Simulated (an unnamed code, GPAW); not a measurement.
# I/Ta(110): converging a work function

Aim: the settings at which the work function of I/Ta(110) stops moving.

Main program and level: GPAW 26.7.0 and the unnamed code; unnamed-code plane waves; slab in vacuum with a dipole correction, relaxation, in the first sound run; inputs show where later runs differ.

### 1. Set-up

The cell holds 17 atoms: 16 Ta and 1 I. Its edges and angles: a = 5.733 Å, b = 5.733 Å, c = 25.812 Å, α = 90.0°, β = 90.0°, γ = 70.5°. Vacuum lies along c.

### 2. Relaxing the atoms

Forces are removed first; all later runs use this geometry. The lowest 8 atoms are held at bulk positions and keep their forces.

input.yaml

```yaml
crystal:
  lattice:
    - [4.6810468915, -3.31, 0.0]
    - [4.6810468915, 3.31, 0.0]
    - [0.0, 0.0, 25.812225323]
  atoms:
    - { symbol: Ta, position: [0.0, 0.0, 0.3099306588] }
    - { symbol: Ta, position: [0.25, 0.25, 0.4006056555] }
    - { symbol: Ta, position: [0.0, 0.0, 0.4912806522] }
    - { symbol: Ta, position: [0.25, 0.25, 0.5819556489] }
    - { symbol: Ta, position: [0.0, 0.5, 0.3099306588] }
    - { symbol: Ta, position: [0.25, 0.75, 0.4006056555] }
    - { symbol: Ta, position: [0.0, 0.5, 0.4912806522] }
    - { symbol: Ta, position: [0.25, 0.75, 0.5819556489] }
    - { symbol: Ta, position: [0.5, 0.0, 0.3099306588] }
    - { symbol: Ta, position: [0.75, 0.25, 0.4006056555] }
    - { symbol: Ta, position: [0.5, 0.0, 0.4912806522] }
    - { symbol: Ta, position: [0.75, 0.25, 0.5819556489] }
    - { symbol: Ta, position: [0.5, 0.5, 0.3099306588] }
    - { symbol: Ta, position: [0.75, 0.75, 0.4006056555] }
    - { symbol: Ta, position: [0.5, 0.5, 0.4912806522] }
    - { symbol: Ta, position: [0.75, 0.75, 0.5819556489] }
    - { symbol: I, position: [0.0, 0.0, 0.6900693412] }
kpoints:
  mp_grid: { grid: [6, 6, 1] }
hamiltonian:
  xc: pbe
scf:
  occupations: { method: fermi_dirac, width: 0.1 }
efield:
  axis: 3
  dipole_correction: true
  ramp_width: 0.05
relax:
  f_tol: 0.02
  max_steps: 60
  constraints: [{ sites: [0, 1, 4, 5, 8, 9, 12, 13] }]
output:
  write_potential: true
  write_density: true
  volumetric_format: npy
```

The run is started by

```console
$ dft run input.yaml --threads 4 --pin off --max-ram 8192MiB --backend cpu --events-out ev --progress --plain --runs-dir out
```

Numbers of over 12 decimals in the logs are rounded to 6 here.

The program printed:

```text
Engine: dft, aarch64-unknown-linux-gnu
Pseudopotentials: kind: paw
Pseudopotential: Ta, paw, valence charge 13, recommended cutoff 420 eV (normal), Ta.paw
Pseudopotential: I, paw, valence charge 17, recommended cutoff 420 eV (normal), I.paw
Functional definition: PBE
  parameter kappa = 0.804
  parameter beta = 0.066725
  exchange = pbe_x(kappa = kappa, mu = beta*pi^2/3)
  correlation = pbe_c(beta = beta)
Crystal: 17 atoms, lattice volume = 799.883 Å³
Basis set: ecut = 420 eV, 15663 PW (Γ), exchange–correlation on 80×80×360 points (8 copies of the dense FFT grid, shifted against one another)
Bands: 135, of which v1, the nominal top of the filled ones, is band 113 counted from 1 (112 counted from 0)
Symmetry: 4 space group operations
Space group: Cmm2 (ITA 35), of the structure as read, at distance tolerance 9.3e-5 Å
k-points: 13 of 36
Non-local potential: Ta, projectors of the file, l = 0: 3, l = 1: 2, l = 2: 2, l = 3: 1
Non-local potential: I, projectors of the file, l = 0: 2, l = 1: 2, l = 2: 2, l = 3: 2
PAW form: soft (Blöchl's): semilocal exchange-correlation on the pseudo side does not see the compensation charge
PAW one-centre angular grid: Ta, 590 points (default); XC on 64 Gauss nodes
PAW one-centre angular grid: I, 590 points (default); XC on 64 Gauss nodes
Initial density: superposition of atomic densities (neutral atoms: chi_scale 0, normalization atom), corrected by the library's trained network
Initial wavefunctions: pseudopotential atomic-orbital guess
Functional: x = pbe(κ = 0.804, μ = 0.219515), c = pbe(β = 0.066725)
SCF iter   1: F=—  HF=-166422.225902 eV  |F-HF|=—  |Δ(HF+E_count)|=         —  Δρ=9.06e-3  dr2=2.21e1  ethr=1.77e-3  p=0.041 e·Å  D=9.22e-3 V/Å  ΔV_dip=-0.24 eV  dr2_dipole=6.70e0  V_vac-E_F(+/−)=4.64/4.88 eV  ⟨swp⟩=10.2  Hψ=8952  notcnv=0
efield: sawtooth ramp at fractional position 0.9750 (placed from the atoms, in the widest stretch of the axis that holds none; the zero of the levels goes with the place), width 0.0500; the density the first Hamiltonian is built on has a dipole p = 0.041 e·Å; the dipole correction subtracts the counter field D = 9.22e-3 V/Å, which shifts the + side's vacuum level by -0.24 eV against the − side's; the planar-averaged density in the ramp window peaks in size at 3.4e-5 e/Å³
preconditioner: auto → LDOS  [metal: Δε(μ)=0.012 eV  Ē_g=4.003 eV  σ=0.100 eV  W_gap=0.03  n_scr=126 (ndim 8)  ℏωp=12.2 eV  f_vac=0.519  D(μ)=21.47/eV (n_scr^D=126)  β→1.0]
SCF iter   2: F=—  HF=-166421.766700 eV  |F-HF|=—  |Δ(HF+E_count)|=   4.59e-1  Δρ=2.32e-3  dr2=1.33e-1  ethr=1.77e-3  p=0.032 e·Å  D=7.19e-3 V/Å  ΔV_dip=-0.19 eV  dr2_dipole=6.10e-4  V_vac-E_F(+/−)=4.58/4.77 eV  ⟨swp⟩=3.8  Hψ=2409  notcnv=0  defer=6
SCF iter   3: F=—  HF=-166421.774155 eV  |F-HF|=—  |Δ(HF+E_count)|=   7.45e-3  Δρ=7.34e-4  dr2=1.54e-2  ethr=5.90e-5  p=0.040 e·Å  D=9.14e-3 V/Å  ΔV_dip=-0.24 eV  dr2_dipole=1.92e-4  V_vac-E_F(+/−)=4.56/4.79 eV  ⟨swp⟩=2.2  Hψ=2831  notcnv=0  defer=7
SCF iter   4: F=—  HF=-166421.773355 eV  |F-HF|=—  |Δ(HF+E_count)|=   7.99e-4  Δρ=2.28e-4  dr2=8.77e-4  ethr=6.84e-6  p=0.036 e·Å  D=8.14e-3 V/Å  ΔV_dip=-0.21 eV  dr2_dipole=2.26e-5  V_vac-E_F(+/−)=4.57/4.78 eV  ⟨swp⟩=2.0  Hψ=3022  notcnv=0  defer=7
SCF iter   5: F=—  HF=-166421.772815 eV  |F-HF|=—  |Δ(HF+E_count)|=   5.40e-4  Δρ=9.23e-5  dr2=7.12e-5  ethr=3.90e-7  p=0.038 e·Å  D=8.55e-3 V/Å  ΔV_dip=-0.22 eV  dr2_dipole=2.25e-7  V_vac-E_F(+/−)=4.56/4.78 eV  ⟨swp⟩=2.9  Hψ=3474  notcnv=0  defer=6
SCF iter   6: F=—  HF=-166421.772847 eV  |F-HF|=—  |Δ(HF+E_count)|=   3.15e-5  Δρ=3.61e-5  dr2=1.26e-5  ethr=4.44e-9  p=0.037 e·Å  D=8.46e-3 V/Å  ΔV_dip=-0.22 eV  dr2_dipole=1.38e-7  V_vac-E_F(+/−)=4.57/4.78 eV  ⟨swp⟩=14.6  Hψ=19198  notcnv=0
SCF iter   7: F=-166421.772854 eV  HF=-166421.772854 eV  |F-HF|=1.05e-7  |Δ(HF+E_count)|=   7.16e-6  Δρ=1.20e-5  dr2=2.01e-6  ethr=4.44e-9  p=0.038 e·Å  D=8.49e-3 V/Å  ΔV_dip=-0.22 eV  dr2_dipole=1.60e-8  V_vac-E_F(+/−)=4.56/4.78 eV  ⟨swp⟩=13.1  Hψ=15622  notcnv=0
SCF 1 converged in 7 iterations: F = -166421.772854 eV  dr2 = 2.01e-6
  greatest PAW one-centre occupation: 0.999 electrons in one spin orbital (limit 2), on the Ta atom at site 0 (counted from 0), in its partial waves of l = 0
relax step   1: F+E_penalty+E_count = -166421.77285379 eV  Δ(F+E_penalty+E_count) = +0.000e0 eV  max|allowed force component| = 1.620e0 eV/Å  Δτ_max = 0.0000 Å  (7 SCF iters, dr2 threshold 1.00e-5 eV, accepted)
Initial density: handed on by an earlier stage of this run
Initial wavefunctions: those handed on with the density
iter 1 solved again at ethr=5.17e-4 eV; its pass at ethr=3.10e-3 eV (dr2=1.16e0 eV) is discarded
SCF iter   1: F=—  HF=-166422.289979 eV  |F-HF|=—  |Δ(HF+E_count)|=         —  Δρ=5.59e-3  dr2=1.46e0  ethr=5.17e-4  p=0.038 e·Å  D=8.49e-3 V/Å  ΔV_dip=-0.22 eV  dr2_dipole=1.28e-1  V_vac-E_F(+/−)=4.57/4.79 eV  ⟨swp⟩=1.6  Hψ=5663  notcnv=0  defer=8
efield: sawtooth ramp at fractional position 0.9750 (handed on by an earlier solve), width 0.0500; the density the first Hamiltonian is built on has a dipole p = 0.038 e·Å; the dipole correction subtracts the counter field D = 8.49e-3 V/Å, which shifts the + side's vacuum level by -0.22 eV against the − side's; the planar-averaged density in the ramp window peaks in size at 4.4e-6 e/Å³
eigensolver tolerance schedule calibrated: the retry pair's looser diagonalisation under-reported the residual by θ = 0.20 (0.26/decade); ethr = c·dr2/N_el runs at the constant in force after the calibration composes with the one it found (an armed cap, an earlier calibration), c = 1.4e-2
preconditioner: auto → LDOS  [metal: Δε(μ)=0.016 eV  Ē_g=4.027 eV  σ=0.100 eV  W_gap=0.04  n_scr=126 (ndim 8)  ℏωp=12.2 eV  f_vac=0.522  D(μ)=22.59/eV (n_scr^D=142)  β→1.0]
SCF iter   2: F=—  HF=-166422.206233 eV  |F-HF|=—  |Δ(HF+E_count)|=   8.37e-2  Δρ=3.16e-3  dr2=1.96e-1  ethr=9.40e-5  p=0.119 e·Å  D=2.70e-2 V/Å  ΔV_dip=-0.70 eV  dr2_dipole=1.56e-2  V_vac-E_F(+/−)=4.09/4.79 eV  ⟨swp⟩=3.5  Hψ=3973  notcnv=0  defer=8
SCF iter   3: F=—  HF=-166422.176483 eV  |F-HF|=—  |Δ(HF+E_count)|=   2.98e-2  Δρ=1.10e-3  dr2=3.58e-2  ethr=1.26e-5  p=0.083 e·Å  D=1.88e-2 V/Å  ΔV_dip=-0.49 eV  dr2_dipole=1.59e-3  V_vac-E_F(+/−)=4.30/4.79 eV  ⟨swp⟩=3.2  Hψ=4122  notcnv=0  defer=8
SCF iter   4: F=—  HF=-166422.170716 eV  |F-HF|=—  |Δ(HF+E_count)|=   5.77e-3  Δρ=2.25e-4  dr2=2.75e-3  ethr=2.30e-6  p=0.091 e·Å  D=2.05e-2 V/Å  ΔV_dip=-0.53 eV  dr2_dipole=3.78e-4  V_vac-E_F(+/−)=4.26/4.79 eV  ⟨swp⟩=3.0  Hψ=3578  notcnv=0  defer=8
[...]
relax step   5: F+E_penalty+E_count = -166422.49978181 eV  Δ(F+E_penalty+E_count) = -3.830e-3 eV  max|allowed force component| = 4.582e-2 eV/Å  Δτ_max = 0.0516 Å  (7 SCF iters, dr2 threshold 4.33e-7 eV, accepted)
SCF iter   1: F=—  HF=-166422.504234 eV  |F-HF|=—  |Δ(HF+E_count)|=         —  Δρ=9.82e-4  dr2=7.49e-2  ethr=3.59e-4  p=0.164 e·Å  D=3.70e-2 V/Å  ΔV_dip=-0.95 eV  dr2_dipole=7.51e-3  V_vac-E_F(+/−)=3.84/4.80 eV  ⟨swp⟩=2.5  Hψ=2581  notcnv=0  defer=7
efield: sawtooth ramp at fractional position 0.9750 (handed on by an earlier solve), width 0.0500; the density the first Hamiltonian is built on has a dipole p = 0.164 e·Å; the dipole correction subtracts the counter field D = 3.70e-2 V/Å, which shifts the + side's vacuum level by -0.95 eV against the − side's; the planar-averaged density in the ramp window peaks in size at 5.9e-6 e/Å³
preconditioner: auto → LDOS  [metal: Δε(μ)=0.020 eV  Ē_g=4.159 eV  σ=0.100 eV  W_gap=0.05  n_scr=126 (ndim 8)  ℏωp=12.2 eV  f_vac=0.530  D(μ)=21.56/eV (n_scr^D=126)  β→1.0]
SCF iter   2: F=—  HF=-166422.502338 eV  |F-HF|=—  |Δ(HF+E_count)|=   1.90e-3  Δρ=2.69e-4  dr2=2.19e-3  ethr=3.33e-5  p=0.164 e·Å  D=3.71e-2 V/Å  ΔV_dip=-0.96 eV  dr2_dipole=2.79e-4  V_vac-E_F(+/−)=3.85/4.80 eV  ⟨swp⟩=1.2  Hψ=2030  notcnv=0  defer=6
SCF iter   3: F=—  HF=-166422.502227 eV  |F-HF|=—  |Δ(HF+E_count)|=   1.11e-4  Δρ=1.69e-4  dr2=8.80e-4  ethr=9.73e-7  p=0.163 e·Å  D=3.68e-2 V/Å  ΔV_dip=-0.95 eV  dr2_dipole=3.16e-5  V_vac-E_F(+/−)=3.85/4.80 eV  ⟨swp⟩=3.0  Hψ=3394  notcnv=0  defer=6
SCF iter   4: F=—  HF=-166422.502115 eV  |F-HF|=—  |Δ(HF+E_count)|=   1.13e-4  Δρ=2.80e-5  dr2=1.15e-5  ethr=3.91e-7  p=0.163 e·Å  D=3.69e-2 V/Å  ΔV_dip=-0.95 eV  dr2_dipole=2.30e-7  V_vac-E_F(+/−)=3.85/4.80 eV  ⟨swp⟩=2.0  Hψ=2962  notcnv=0  defer=6
SCF iter   5: F=—  HF=-166422.501635 eV  |F-HF|=—  |Δ(HF+E_count)|=   4.79e-4  Δρ=9.24e-6  dr2=9.33e-7  ethr=5.11e-9  p=0.163 e·Å  D=3.69e-2 V/Å  ΔV_dip=-0.95 eV  dr2_dipole=1.97e-8  V_vac-E_F(+/−)=3.85/4.80 eV  ⟨swp⟩=3.0  Hψ=3452  notcnv=0  defer=6
SCF iter   6: F=—  HF=-166422.501636 eV  |F-HF|=—  |Δ(HF+E_count)|=   8.51e-7  Δρ=3.50e-6  dr2=1.35e-7  ethr=4.44e-11  p=0.163 e·Å  D=3.69e-2 V/Å  ΔV_dip=-0.95 eV  dr2_dipole=1.13e-9  V_vac-E_F(+/−)=3.85/4.80 eV  ⟨swp⟩=12.3  Hψ=15170  notcnv=0
SCF iter   7: F=-166422.501636 eV  HF=-166422.501636 eV  |F-HF|=1.50e-8  |Δ(HF+E_count)|=   1.65e-7  Δρ=1.04e-6  dr2=1.86e-8  ethr=4.44e-11  p=0.163 e·Å  D=3.69e-2 V/Å  ΔV_dip=-0.95 eV  dr2_dipole=2.52e-9  V_vac-E_F(+/−)=3.85/4.80 eV  ⟨swp⟩=11.0  Hψ=13585  notcnv=0
SCF 6 converged in 7 iterations: F = -166422.501636 eV  dr2 = 1.86e-8
  greatest PAW one-centre occupation: 0.999 electrons in one spin orbital (limit 2), on the Ta atom at site 14 (counted from 0), in its partial waves of l = 0
relax step   6: F+E_penalty+E_count = -166422.50163650 eV  Δ(F+E_penalty+E_count) = -1.855e-3 eV  max|allowed force component| = 9.006e-3 eV/Å  Δτ_max = 0.0175 Å  (7 SCF iters, accepted)
NSCF: frozen V_eff on 13 k-points
the band table was solved once a step of the walk had ended and its energy, with any forces and stress, was formed, with the checks that follow a solve (8747 applications of the Hamiltonian). They found nothing against the state; the energy, forces and stress were not computed again (output.eigenvalues in the input reference)
WARN: The output density's exchange-correlation potential varies sharply where the density is thin. Do not read a vacuum level from v_tot or v_xc, or from such a field of the output density. On a cell that repeats whose density bears no net charge and no dipole along the vacuum's axis use v_es (v_loc + v_h of the components); under efield.dipole_correction with no amplitude use v_es + v_field, which holds any externa [...]
SCF converged after 7 iterations
Free energy (F): -166422.501636 eV
Harris-Foulkes:  -166422.501636 eV  (|F-HF|=1.50e-8)
Internal energy: -166421.799306 eV  (E = F + TS)
E sigma→0 (E₀):  -166422.150471 eV
Entropy (-TS):   -0.702331 eV (-41.314 meV/atom)
Fermi energy:    4.708661 eV
Dipole field:    D = 0.036972 V/Å  (p = 0.163431 e·Å, saw-weighted, corrected)
Work function:   Φ+ = 3.8481 eV   Φ− = 4.8024 eV
Levels:          The Fermi level and band energies are counted from a zero that moves with the ramp; work functions are not
--- Per-component energies (eV) ---
  E_band       = -5017.499732
  E_kinetic    = 6023.943853
  E_local      = -244802.109720  (includes V_loc(G=0)·N_el)
  E_nonlocal   = 147.276278
  E_hartree    = 119601.366588
  E_xc         = -3610.834568
  E_vxc        = -3376.559902  (∫ρ·V_xc dr)
  E_paw        = -139160.390834  (= ΣΔE_a)
  E_vpaw       = -2220.916958  (= ΣTr[D̂ρ^β])
  E_aug_tail   = 0.002321  (compensation charges beyond the density's cutoff)
  E_efield     = 0.003021  (sawtooth field / dipole correction)
  E_vefield    = 8.158348  (∫n·V_field dr)
  E_ewald      = 95378.943755
  E_smearing   = -0.702331  (= −TS)
  E_closure    = -0.000000  (closes the sum)
  Σ components = -166422.501636   (vs F -166422.501636, Δ=0.00e0)
--- Forces (eV/Å), atoms counted from 1 ---
  atom   1  Ta     0.00000000     0.00000000     0.43276990
  atom   2  Ta     0.00589831     0.00000000    -0.32580801
  atom   3  Ta     0.00000000     0.00000000    -0.00139696
  atom   4  Ta     0.00623293     0.00000000     0.00048323
  atom   5  Ta     0.00000000     0.00000000     0.37843101
  atom   6  Ta     0.00000000     0.07921584    -0.44380524
  atom   7  Ta     0.00000000     0.00000000    -0.00794963
  atom   8  Ta     0.00000000     0.00409330     0.00568152
  atom   9  Ta     0.00000000    -0.00000000     0.37843101
  atom  10  Ta     0.00000000    -0.07921584    -0.44380524
  atom  11  Ta     0.00000000     0.00000000    -0.00794963
  atom  12  Ta     0.00000000    -0.00409330     0.00568152
  atom  13  Ta     0.00000000     0.00000000     0.36130763
  atom  14  Ta    -0.00589831     0.00000000    -0.32580801
  atom  15  Ta     0.00000000     0.00000000     0.00220791
  atom  16  Ta    -0.00623293     0.00000000     0.00048323
  atom  17  I      0.00000000     0.00000000    -0.00900576
  max |Σ_I F_I| component: 5.15e-5 eV/Å
--- Band table (eV; the first three rows and the last of 13) ---
  k-point 0: bands = [... 109 lower, 4.8958, 4.9169, 5.1063, 5.1456, 5.2334, 5.7535, 5.7898, 5.8560, ... 18 higher]
  k-point 1: bands = [... 109 lower, 4.6830, 4.7543, 4.9336, 5.0286, 5.2853, 5.3816, 5.4921, 5.5326, ... 18 higher]
  k-point 2: bands = [... 109 lower, 4.4123, 4.4650, 4.5230, 4.6317, 4.6526, 4.7199, 4.8366, 4.8829, ... 18 higher]
  k-point 12: bands = [... 109 lower, 4.5448, 4.8119, 4.8274, 4.8627, 4.8635, 5.0340, 5.0466, 5.0899, ... 18 higher]
--- Relaxed structure (6 steps of the walk, 6 accepted, 0 SCFs on fresh bases) ---
  F+E_penalty+E_count = -166422.50163650 eV   max|allowed force component| = 9.006e-3 eV/Å
  atoms:
    - { symbol: Ta, position: [0.0, 0.0, 0.3099306588] }
    - { symbol: Ta, position: [0.25, 0.25, 0.400606] }
    - { symbol: Ta, position: [0.0, 0.0, 0.492935] }
    - { symbol: Ta, position: [0.249446, 0.249446, 0.578904] }
    - { symbol: Ta, position: [0.0, 0.5, 0.3099306588] }
    - { symbol: Ta, position: [0.250000, 0.75, 0.400606] }
    - { symbol: Ta, position: [0.0, 0.5, 0.491395] }
    - { symbol: Ta, position: [0.273370, 0.726630, 0.580470] }
    - { symbol: Ta, position: [0.5, 0.0, 0.3099306588] }
    - { symbol: Ta, position: [0.75, 0.250000, 0.400606] }
    - { symbol: Ta, position: [0.5, 0.0, 0.491395] }
    - { symbol: Ta, position: [0.726630, 0.273370, 0.580470] }
    - { symbol: Ta, position: [0.5, 0.5, 0.3099306588] }
    - { symbol: Ta, position: [0.75, 0.75, 0.400606] }
    - { symbol: Ta, position: [0.5, 0.5, 0.488999] }
    - { symbol: Ta, position: [0.750554, 0.750554, 0.578904] }
    - { symbol: I, position: [0.0, 0.0, 0.666144] }
```

It took 4.4 min on 4 threads of Arm Neoverse V1, shared host; peak memory 2.6 GiB.

Relaxation path:

```csv
step,energy less that of the first step (eV),largest force component (eV/Å)
1,0.0000,1.6205
2,-0.3977,1.3792
3,-0.6286,0.6846
4,-0.7231,0.0832
5,-0.7269,0.0458
6,-0.7288,0.0090
```

Forces are held to the 4 operations that the run works with; a distortion that breaks them can't arise in this run.

The atoms that moved most (Å):

```csv
atom,dx,dy,dz,length
I17,0.000,0.000,-0.618,0.618
Ta8,0.000,-0.155,-0.038,0.159
Ta12,0.000,0.155,-0.038,0.159
Ta16,0.005,0.000,-0.079,0.079
Ta4,-0.005,0.000,-0.079,0.079
Ta15,0.000,0.000,-0.059,0.059
Ta3,0.000,0.000,0.043,0.043
```

Numbers from this step:

```yaml
free_energy: -166422.5016 eV
smearing_term_ts: 0.7023 eV
symmetry_operations: 4
upper_work_function: 3.848 eV
lower_work_function: 4.802 eV
dipole_along_the_normal: 0.1634 e·Å
dipole_field: 0.03697 V/Å
vacuum_level_above: 8.557 eV
vacuum_level_below: 9.511 eV
```

The electrostatic potential energy of an electron (with the applied field's), less the Fermi level, planar mean oscillates, so the rows of the table below give means over windows of 1 Å about each position, cut where the curve ends. Its maxima inside the range that stand out by 2 % of the span (Å: eV): 9.2: -1.29, 11.5: -1.35, 13.8: -1.92. Its minima: 8.0: -19.7, 10.3: -19.5, 12.6: -19.3, 14.9: -19.6.

Table of electrostatic potential energy of an electron (with the applied field's), less the Fermi level, planar mean by z; means over each step:

```csv
z (Å),"electrostatic potential energy of an electron (with the applied field's), less the Fermi level, planar mean (eV)"
0,4.51
1,4.79
2,4.80
3,4.80
4,4.79
5,4.72
6,3.92
7,-2.94
8,-16.7
9,-4.32
10,-13.9
11,-8.66
12,-8.30
13,-14.1
14,-4.98
15,-16.8
16,-3.46
17,0.685
18,1.90
19,3.69
20,3.84
21,3.85
22,3.85
23,3.85
24,3.85
25,3.89
```

The valence density, planar mean by z:

z (Å), valence density, planar mean (e/Å³) and a bar:
```
      3.5       0.00 
      4.0       0.00 
      4.5       0.00 
      5.0       0.00 
      5.5       0.01 
      6.0       0.02 
      6.5       0.06 #
      7.0       0.18 ####
      7.5       0.79 ###################
      8.0       1.23 ##############################
      8.5       0.81 ####################
      9.0       0.30 #######
      9.5       0.38 #########
     10.0       1.04 #########################
     10.5       1.18 #############################
     11.0       0.57 ##############
     11.5       0.28 #######
     12.0       0.55 #############
     12.5       1.17 #############################
     13.0       1.06 ##########################
     13.5       0.40 ##########
     14.0       0.32 ########
     14.5       0.87 #####################
     15.0       1.23 ##############################
     15.5       0.74 ##################
     16.0       0.20 #####
     16.5       0.17 ####
     17.0       0.47 ###########
     17.5       0.37 #########
     18.0       0.09 ##
     18.5       0.02 #
     19.0       0.01 
     19.5       0.00 
     20.0       0.00 
     20.5       0.00
```

The relaxation lowered the energy of the cell by 0.729 eV.

[end of part 1 of 3]

[Logs are printed without paths, hosts, clocks, repeated set-up lines and the standing remarks that a program may print on its own settings, such as how far it seeks lower states.]

[Hosts, paths, dates, database ids (printed as entryN), source tags and the programs' standing remarks are cut or masked in the printed files.]
